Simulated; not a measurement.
## AgC (built on the sites of a database entry of LiC): phonon inputs changed

Which inputs matter for the phonons of AgC (built on the sites of a database entry of LiC), and which break the run?

Program: an electronic-structure code. Level of theory: DFT PBEsol, scalar-relativistic, plane waves, PAW. Results are calculated unless marked as measured.

The structure was built from a prototype and need not be the compound's stable phase.

## (1) The starting structure

Symmetry: Immm, No. 71, orthorhombic system. Conventional cell: a = 3.538 Å, b = 4.862 Å, c = 6.273 Å, α = 90.00°, β = 90.00°, γ = 90.00°. Ag has 6 C at 2.26 to 2.58 Å nearest. C has 1 C at 1.28 Å and 6 Ag at 2.26 to 2.58 Å nearest. Farther neighbours are not listed.

## (2) Zone-centre response

The cell comes from relaxations at this level that are not shown. The zone centre comes first: it holds the modes that light can see, as far as symmetry allows. The response to a homogeneous field gives the Born charges and the dielectric tensor, and its change with displacement the Raman tensors.

input.yaml reads:

```yaml
crystal:
  lattice:
    - [-1.7688297355, 2.4311252539, 3.1367103838]
    - [1.7688297355, -2.4311252539, 3.1367103838]
    - [1.7688297355, 2.4311252539, -3.1367103838]
  atoms:
    - { symbol: Ag, position: [0.7188214507, 0.2188214507, 0.5] }
    - { symbol: Ag, position: [0.2811785493, 0.7811785493, 0.5] }
    - { symbol: C, position: [0.1319706291, 0.0, 0.1319706291] }
    - { symbol: C, position: [0.8680293709, 0.0, 0.8680293709] }
kpoints:
  mp_grid: { grid: [8, 8, 8] }
hamiltonian:
  xc: pbesol
scf:
  occupations: { method: fixed }
output:
  eigenvalues: true
phonons:
  method: dfpt
  dielectric: true
  rigid_motions: translations
  raman: true
```

Run with:

```console
dft run input.yaml --threads 8 --pin off --max-ram 14336MiB --backend cpu --events-out ev --progress --plain --runs-dir out
```

Numbers of over 12 decimals in the logs are rounded to 6 here.

The program printed:

```text
Engine: dft, x86_64-unknown-linux-gnu
Pseudopotentials: kind: paw
Pseudopotential: Ag, paw, valence charge 19, recommended cutoff 420 eV (normal), Ag.paw
Pseudopotential: C, paw, valence charge 4, recommended cutoff 420 eV (normal), C.paw
Functional definition: PBEsol
  exchange = pbesol_x
  correlation = pbesol_c
Crystal: 4 atoms, lattice volume = 53.955 Å³
Basis set: ecut = 420 eV, 1047 PW (Γ), exchange–correlation on 60×60×60 points (8 copies of the dense FFT grid, shifted against one another)
Bands: 28, of which v1, the nominal top of the filled ones, is band 23 counted from 1 (22 counted from 0)
Symmetry: 8 space group operations
k-points: 260 of 512 (irreducible under 1 space group operation, time reversal used)
Non-local potential: Ag, projectors of the file, l = 0: 3, l = 1: 2, l = 2: 2, l = 3: 1
Non-local potential: C, projectors of the file, l = 0: 2, l = 1: 2, l = 2: 1
PAW form: soft (Blöchl's): semilocal exchange-correlation on the pseudo side does not see the compensation charge
PAW frozen core: Ag, regenerated for the run's functional, and the local potential with it (the file was generated under x = pbe(κ = 0.804, μ = 0.219515), c = pbe(β = 0.066725))
PAW frozen core: C, regenerated for the run's functional, and the local potential with it (the file was generated under x = pbe(κ = 0.804, μ = 0.219515), c = pbe(β = 0.066725))
PAW one-centre angular grid: Ag, 590 points (default); XC on 64 Gauss nodes
PAW one-centre angular grid: C, 110 points (default); XC on 64 Gauss nodes
Initial density: superposition of atomic densities (neutral atoms: chi_scale 0, normalization atom), corrected by the library's trained network
Initial wavefunctions: pseudopotential atomic-orbital guess
Functional: x = pbesol(κ = 0.804, μ = 0.123457), c = pbesol(β = 0.046)
SCF iter   1: F=—  HF=-15533.924823 eV  |F-HF|=—  |Δ(HF+E_count)|=         —  Δρ=1.33e-2  dr2=1.01e-1  ethr=1.77e-3  ⟨swp⟩=4.0  Hψ=22177  notcnv=0  defer=615
preconditioner: auto → none  [insulator: Δε(μ)=0.639 eV  Ē_g=9.656 eV  n_scr=16 (ndim 8)  ℏωp=27.7 eV  f_vac=0.029  ε∞_Penn≈9.2]
SCF iter   2: F=—  HF=-15533.896043 eV  |F-HF|=—  |Δ(HF+E_count)|=   2.88e-2  Δρ=3.60e-3  dr2=3.70e-3  ethr=2.20e-4  ⟨swp⟩=2.0  Hψ=13629  notcnv=0  defer=769
SCF iter   3: F=—  HF=-15533.895119 eV  |F-HF|=—  |Δ(HF+E_count)|=   9.24e-4  Δρ=1.34e-3  dr2=4.25e-4  ethr=8.05e-6  ⟨swp⟩=2.0  Hψ=11835  notcnv=0  defer=780
SCF iter   4: F=—  HF=-15533.895299 eV  |F-HF|=—  |Δ(HF+E_count)|=   1.80e-4  Δρ=7.46e-4  dr2=3.02e-4  ethr=9.23e-7  ⟨swp⟩=2.0  Hψ=11425  notcnv=0  defer=780
SCF iter   5: F=—  HF=-15533.895239 eV  |F-HF|=—  |Δ(HF+E_count)|=   5.99e-5  Δρ=1.25e-4  dr2=3.09e-6  ethr=6.57e-7  ⟨swp⟩=2.0  Hψ=10635  notcnv=0  defer=346
SCF iter   6: F=—  HF=-15533.895243 eV  |F-HF|=—  |Δ(HF+E_count)|=   3.57e-6  Δρ=2.96e-5  dr2=1.96e-7  ethr=6.71e-9  ⟨swp⟩=2.0  Hψ=10701  notcnv=0  defer=260
SCF iter   7: F=—  HF=-15533.895243 eV  |F-HF|=—  |Δ(HF+E_count)|=   2.06e-7  Δρ=7.37e-6  dr2=9.26e-9  ethr=4.25e-10  ⟨swp⟩=2.0  Hψ=10727  notcnv=0  defer=260
SCF iter   8: F=—  HF=-15533.895243 eV  |F-HF|=—  |Δ(HF+E_count)|=   8.61e-9  Δρ=8.36e-7  dr2=1.53e-10  ethr=2.01e-11  ⟨swp⟩=2.0  Hψ=10533  notcnv=0  defer=260
SCF iter   9: F=-15533.895243 eV  HF=-15533.895243 eV  |F-HF|=5.46e-12  |Δ(HF+E_count)|=  2.73e-11  Δρ=1.68e-7  dr2=5.88e-12  ethr=1.00e-12  ⟨swp⟩=11.0  Hψ=39578  notcnv=0
SCF 1 converged in 9 iterations: F = -15533.895243 eV  dr2 = 5.88e-12
  greatest PAW one-centre occupation: 1.001 electrons in one spin orbital (limit 2), on the Ag atom at site 1 (counted from 0), in its partial waves of l = 0
NSCF: frozen V_eff on 4 k-points
DFPT response loops at Γ: preconditioner auto → Resta (q_TF=auto, 2.657 Å⁻¹)  ε∞=9.1 (no band partly filled); β = 1.00, the filter's whole step (`scf.mixing.beta` (0.50) is not read by the response loops at its default; to damp them type it under 1.00, their step now; it binds the ground state too); Broyden in place of MSR1
── the response to a field inside a basis, on 10×12×12 k-points: an SCF that follows is theirs, and a resumed run solves both again ──
Bands: 24, of which v1, the nominal top of the filled ones, is band 23 counted from 1 (22 counted from 0)
k-points: 720
Initial density: handed on by an earlier stage of this run
Initial wavefunctions: pseudopotential atomic-orbital guess (no wavefunctions were taken with the density)
Eigensolver: Dense (720 Hₖ)
SCF iter   1: F=—  HF=-15533.884763 eV  |F-HF|=—  |Δ(HF+E_count)|=         —  Δρ=3.25e-4  dr2=8.65e-6  ethr=1.00e-1
preconditioner: auto → none  [insulator: Δε(μ)=0.723 eV  Ē_g=7.368 eV  n_scr=16 (ndim 8)  ℏωp=27.7 eV  f_vac=0.025  ε∞_Penn≈15.1]
SCF iter   2: F=—  HF=-15533.884769 eV  |F-HF|=—  |Δ(HF+E_count)|=   5.97e-6  Δρ=1.60e-4  dr2=3.35e-6  ethr=1.88e-8
SCF iter   3: F=—  HF=-15533.884771 eV  |F-HF|=—  |Δ(HF+E_count)|=   2.12e-6  Δρ=7.64e-5  dr2=1.44e-6  ethr=7.28e-9
SCF iter   4: F=—  HF=-15533.884771 eV  |F-HF|=—  |Δ(HF+E_count)|=   1.13e-7  Δρ=8.49e-6  dr2=1.35e-8  ethr=3.13e-9
SCF iter   5: F=—  HF=-15533.884771 eV  |F-HF|=—  |Δ(HF+E_count)|=   6.70e-9  Δρ=2.23e-6  dr2=2.08e-9  ethr=2.94e-11
SCF iter   6: F=-15533.884771 eV  HF=-15533.884771 eV  |F-HF|=3.64e-12  |Δ(HF+E_count)|=  5.00e-10  Δρ=1.91e-7  dr2=1.10e-11  ethr=4.51e-12
SCF 1 converged in 6 iterations: F = -15533.884771 eV  dr2 = 1.10e-11
DFPT response loops at Γ: mixed as the last ones told, above
DFPT response loops at Γ: mixed as the last ones told, above
WARN: field response: ε∞ stands inside a basis, on 10×12×12 points; the force constants stand on the 8×8×8 k-mesh, whose period is 9.62 times the interband length at k = (0.0000, 0.0000, 0.0000), direct gap 0.730 eV, under 14: take them and everything formed from them as unconverged, and compare with a denser kpoints.mp_grid
SCF converged after 9 iterations
Free energy (F): -15533.895243 eV
Harris-Foulkes:  -15533.895243 eV  (|F-HF|=5.46e-12)
Internal energy: -15533.895243 eV  (E = F + TS)
E sigma→0 (E₀):  -15533.895243 eV
Fermi energy:    12.160150 eV
--- Per-component energies (eV) ---
  E_band       = -588.438480
  E_kinetic    = 1225.076142
  E_local      = -5449.124490  (includes V_loc(G=0)·N_el)
  E_nonlocal   = 223.283111
  E_hartree    = 2415.391942
  E_xc         = -459.077734
  E_vxc        = -582.485733  (∫ρ·V_xc dr)
  E_paw        = -7860.115456  (= ΣΔE_a)
  E_vpaw       = -835.972036  (= ΣTr[D̂ρ^β])
  E_aug_tail   = 0.000615  (compensation charges beyond the density's cutoff)
  E_ewald      = -5630.017052
  E_core_change = 0.687679  (= ΣΔE_core)
  E_smearing   = -0.000000  (= −TS)
  E_closure    = 0.000000  (closes the sum)
  Σ components = -15533.895243   (vs F -15533.895243, Δ=0.00e0)
--- Band table (eV; the first three rows and the last of 260) ---
  k-point 0: bands = [... 19 lower, 9.8513, 11.7773, 12.0923, 12.1548, 12.8851, 16.1206, 17.8563, 19.7673, ... 1 higher]
  k-point 1: bands = [... 19 lower, 9.7506, 11.4097, 11.6681, 12.1073, 13.6249, 16.2980, 17.4432, 19.7203, ... 1 higher]
  k-point 2: bands = [... 19 lower, 9.8321, 10.7171, 11.1830, 11.9966, 14.5428, 16.0297, 17.1937, 18.7401, ... 1 higher]
  k-point 259: bands = [... 19 lower, 9.1404, 9.7588, 9.8947, 10.2145, 17.0365, 17.5721, 17.6162, 17.7719, ... 1 higher]
--- Phonons (Γ-DFPT): 6 representative perturbations + reference, on 260 of 512 k-points (Σ response iterations 20) ---
  k mesh reduced under 1 symmetry operation, with k and −k counted as one. Each operation leaves every solved perturbation unchanged. A smaller set is not considered because the run solves the response to a homogeneous field
  ASR residual: 1.249e-4 → 0.000e0 eV/Å²; symmetrization residual: 3.689e-6 eV/Å²
  ASR residual per site (eV/Å²): 3.08e-5 3.08e-5 1.25e-4 1.25e-4
  Γ frequencies (cm⁻¹): -95.81 0.00 0.00 0.00 57.43 110.06 149.40 155.19 258.24 284.38 289.94 1732.21
  ε∞ (high-frequency dielectric tensor):
        6.243036    -0.000000     0.000000
       -0.000000     9.656224    -0.000000
        0.000000    -0.000000    10.255636
  softest optical mode at Γ: -95.81 cm⁻¹; the repairs (sum rule, projections) moved no ω² at Γ by more than (1.96 cm⁻¹)²
  Born effective charges Z* (e; rows j = field, columns β = displacement):
    site 0:
         0.70596    0.00000   -0.00000
         0.00000    0.52275   -0.00000
        -0.00000   -0.00000    0.97140
    site 1:
         0.70596   -0.00000    0.00000
         0.00000    0.52275   -0.00000
         0.00000    0.00000    0.97140
    site 2:
        -0.70596    0.00000    0.00000
        -0.00000   -0.52275    0.00000
         0.00000    0.00000   -0.97140
    site 3:
        -0.70596   -0.00000   -0.00000
        -0.00000   -0.52275    0.00000
        -0.00000    0.00000   -0.97140
  Z* charge neutrality: 2.640e-3 e pre-enforcement
  solved inside a basis spanned on kpoints, on 10×12×12 k-points transformed towards the longest dipole: ε∞ is read to err by 3.3e-2, Z* by 2.1e-2 e (field_mesh: kpoints solves on kpoints); Z* is corrected for what the basis lacks
  Raman tensors (in the event stream and the table raman_tensors.tsv): an entry may err by 1.6e-1 Å², one of the second-order susceptibility by 1.4e-18 pm/V (basis, points and sum rule); their sum over the sites missed zero by 1.421e-14 Å² ahead of its enforcement
  optical modes at Γ without the LO–TO term, one row a degenerate level:
      ω (cm⁻¹)  modes    IR ((D/Å)²/amu)  static Raman (Å⁴/amu)  depolarisation
        -95.81      1             2.1277                 0.0000               —
         57.43      1             0.0000               113.3643           0.750
        110.06      1             0.0000                90.4781           0.750
        149.40      1             0.0000                86.7966           0.749
        155.19      1             0.0000               114.3018           0.750
        258.24      1             4.0287                 0.0000               —
        284.38      1             1.1667                 0.0000               —
        289.94      1             0.0000               111.6090           0.750
       1732.21      1             0.0000             54027.6415           0.061
  optical modes at Γ + LO–TO along q̂ = [1.0000, 0.0000, 0.0000]:
      ω (cm⁻¹)  modes    IR ((D/Å)²/amu)  static Raman (Å⁴/amu)  depolarisation
         57.43      1             0.0000               113.3643           0.750
         65.52      1             2.1277                 0.0000               —
        110.06      1             0.0000                90.4781           0.750
        149.40      1             0.0000                86.7966           0.749
        155.19      1             0.0000               114.3018           0.750
        258.24      1             4.0287                 0.0000               —
        284.38      1             1.1667                 0.0000               —
        289.94      1             0.0000               111.6090           0.750
       1732.21      1             0.0000             54027.6415           0.061
  optical modes at Γ + LO–TO along q̂ = [0.0000, 1.0000, 0.0000]:
      ω (cm⁻¹)  modes    IR ((D/Å)²/amu)  static Raman (Å⁴/amu)  depolarisation
        -95.81      1             2.1277                 0.0000               —
         57.43      1             0.0000               113.3643           0.750
        110.06      1             0.0000                90.4781           0.750
        149.40      1             0.0000                86.7966           0.749
        155.19      1             0.0000               114.3018           0.750
        258.24      1             4.0287                 0.0000               —
        289.94      1             0.0000               111.6090           0.750
        292.66      1             1.1667                 0.0000               —
       1732.21      1             0.0000             54027.6415           0.061
  optical modes at Γ + LO–TO along q̂ = [0.0000, 0.0000, 1.0000]:
      ω (cm⁻¹)  modes    IR ((D/Å)²/amu)  static Raman (Å⁴/amu)  depolarisation
        -95.81      1             2.1277                 0.0000               —
         57.43      1             0.0000               113.3643           0.750
        110.06      1             0.0000                90.4781           0.750
        149.40      1             0.0000                86.7966           0.749
        155.19      1             0.0000               114.3018           0.750
        284.38      1             1.1667                 0.0000               —
        286.73      1             4.0287                 0.0000               —
        289.94      1             0.0000               111.6090           0.750
       1732.21      1             0.0000             54027.6415           0.061
```

The job ended after 11 min (8 threads of Intel Xeon Platinum 8259CL at 2.50GHz (Skylake/Cascade Lake), shared host; peak memory 6 GiB; 84 min of CPU time).

This step gave:

| Property | Result |
| --- | --- |
| gap on the k-mesh | 0.7250 eV |
| volume per atom | 13.49 Å³ |
| sum-rule residual before enforcement | 1.25e-4 eV/Å² |
| miss of the charge sum rule | 0.002640 e |
| estimated error of the dielectric tensor | 0.03288 |
| estimated error of the Born charges | 0.02094 e |
| point group | mmm |
| highest optical mode at the zone centre (no LO-TO term) | 1732 cm⁻¹ |
| lowest optical zone-centre mode | -95.81 cm⁻¹ |
| mean high-frequency dielectric constant | 8.718 |
| largest Born charge (third of the trace) | 0.7334 e |
| top of the zone-centre spectrum with the field | 1732 cm⁻¹ |

Without the LO-TO term. Patterns of degenerate modes are one choice out of their space. Modes at Γ, with each element's share of the kinetic energy (negative means imaginary):

| mode | frequency (cm⁻¹) | symmetry | Ag % | C % |
| --- | --- | --- | --- | --- |
| 1 | -95.8 | B3u | 10 | 90 |
| 2 | 0.0 | acoustic | 90 | 10 |
| 3 | 0.0 | acoustic | 90 | 10 |
| 4 | 0.0 | acoustic | 90 | 10 |
| 5 | 57.4 | B2g | 100 | 0 |
| 6 | 110.1 | B3g | 96 | 4 |
| 7 | 149.4 | Ag | 100 | 0 |
| 8 | 155.2 | B1g | 0 | 100 |
| 9 | 258.2 | B1u | 10 | 90 |
| 10 | 284.4 | B2u | 10 | 90 |
| 11 | 289.9 | B3g | 4 | 96 |
| 12 | 1732.2 | Ag | 0 | 100 |

Displacements in mode 1 (-95.8 cm⁻¹), the largest set to 1:
```
Ag1 -0.11  0.00  0.00
Ag2 -0.11  0.00  0.00
C3   1.00  0.00  0.00
C4   1.00  0.00  0.00
```

Displacements in mode 12 (1732.2 cm⁻¹), the largest set to 1:
```
Ag1  0.00  0.00  0.00
Ag2  0.00  0.00  0.00
C3   0.00  1.00  0.00
C4   0.00 -1.00  0.00
```

Before it was imposed, the acoustic sum rule was missed by 1.2e-4 eV/Å² and the charge sum rule by 0.0026 e. Small misses are needed for a sound result but don't prove that mesh and cutoff are converged. The lowest optical mode is imaginary, 95.8i cm⁻¹, so the energy falls along it.

The log warns of the k mesh: “the force constants stand on the 8×8×8 k-mesh, whose period is 9.62 times the interband length at k = (0.0000, 0.0000, 0.0000), direct gap 0.730 eV, under 14: take them and everything formed from them as unconverged”.

(Continued in part 2 of 2.)

[Logs are printed without paths, hosts, clocks, repeated set-up lines and the standing remarks that a program may print on its own settings, such as how far it seeks lower states.]

[Hosts, paths, dates, database ids (printed as entryN), source tags and the programs' standing remarks are cut or masked in the printed files.]
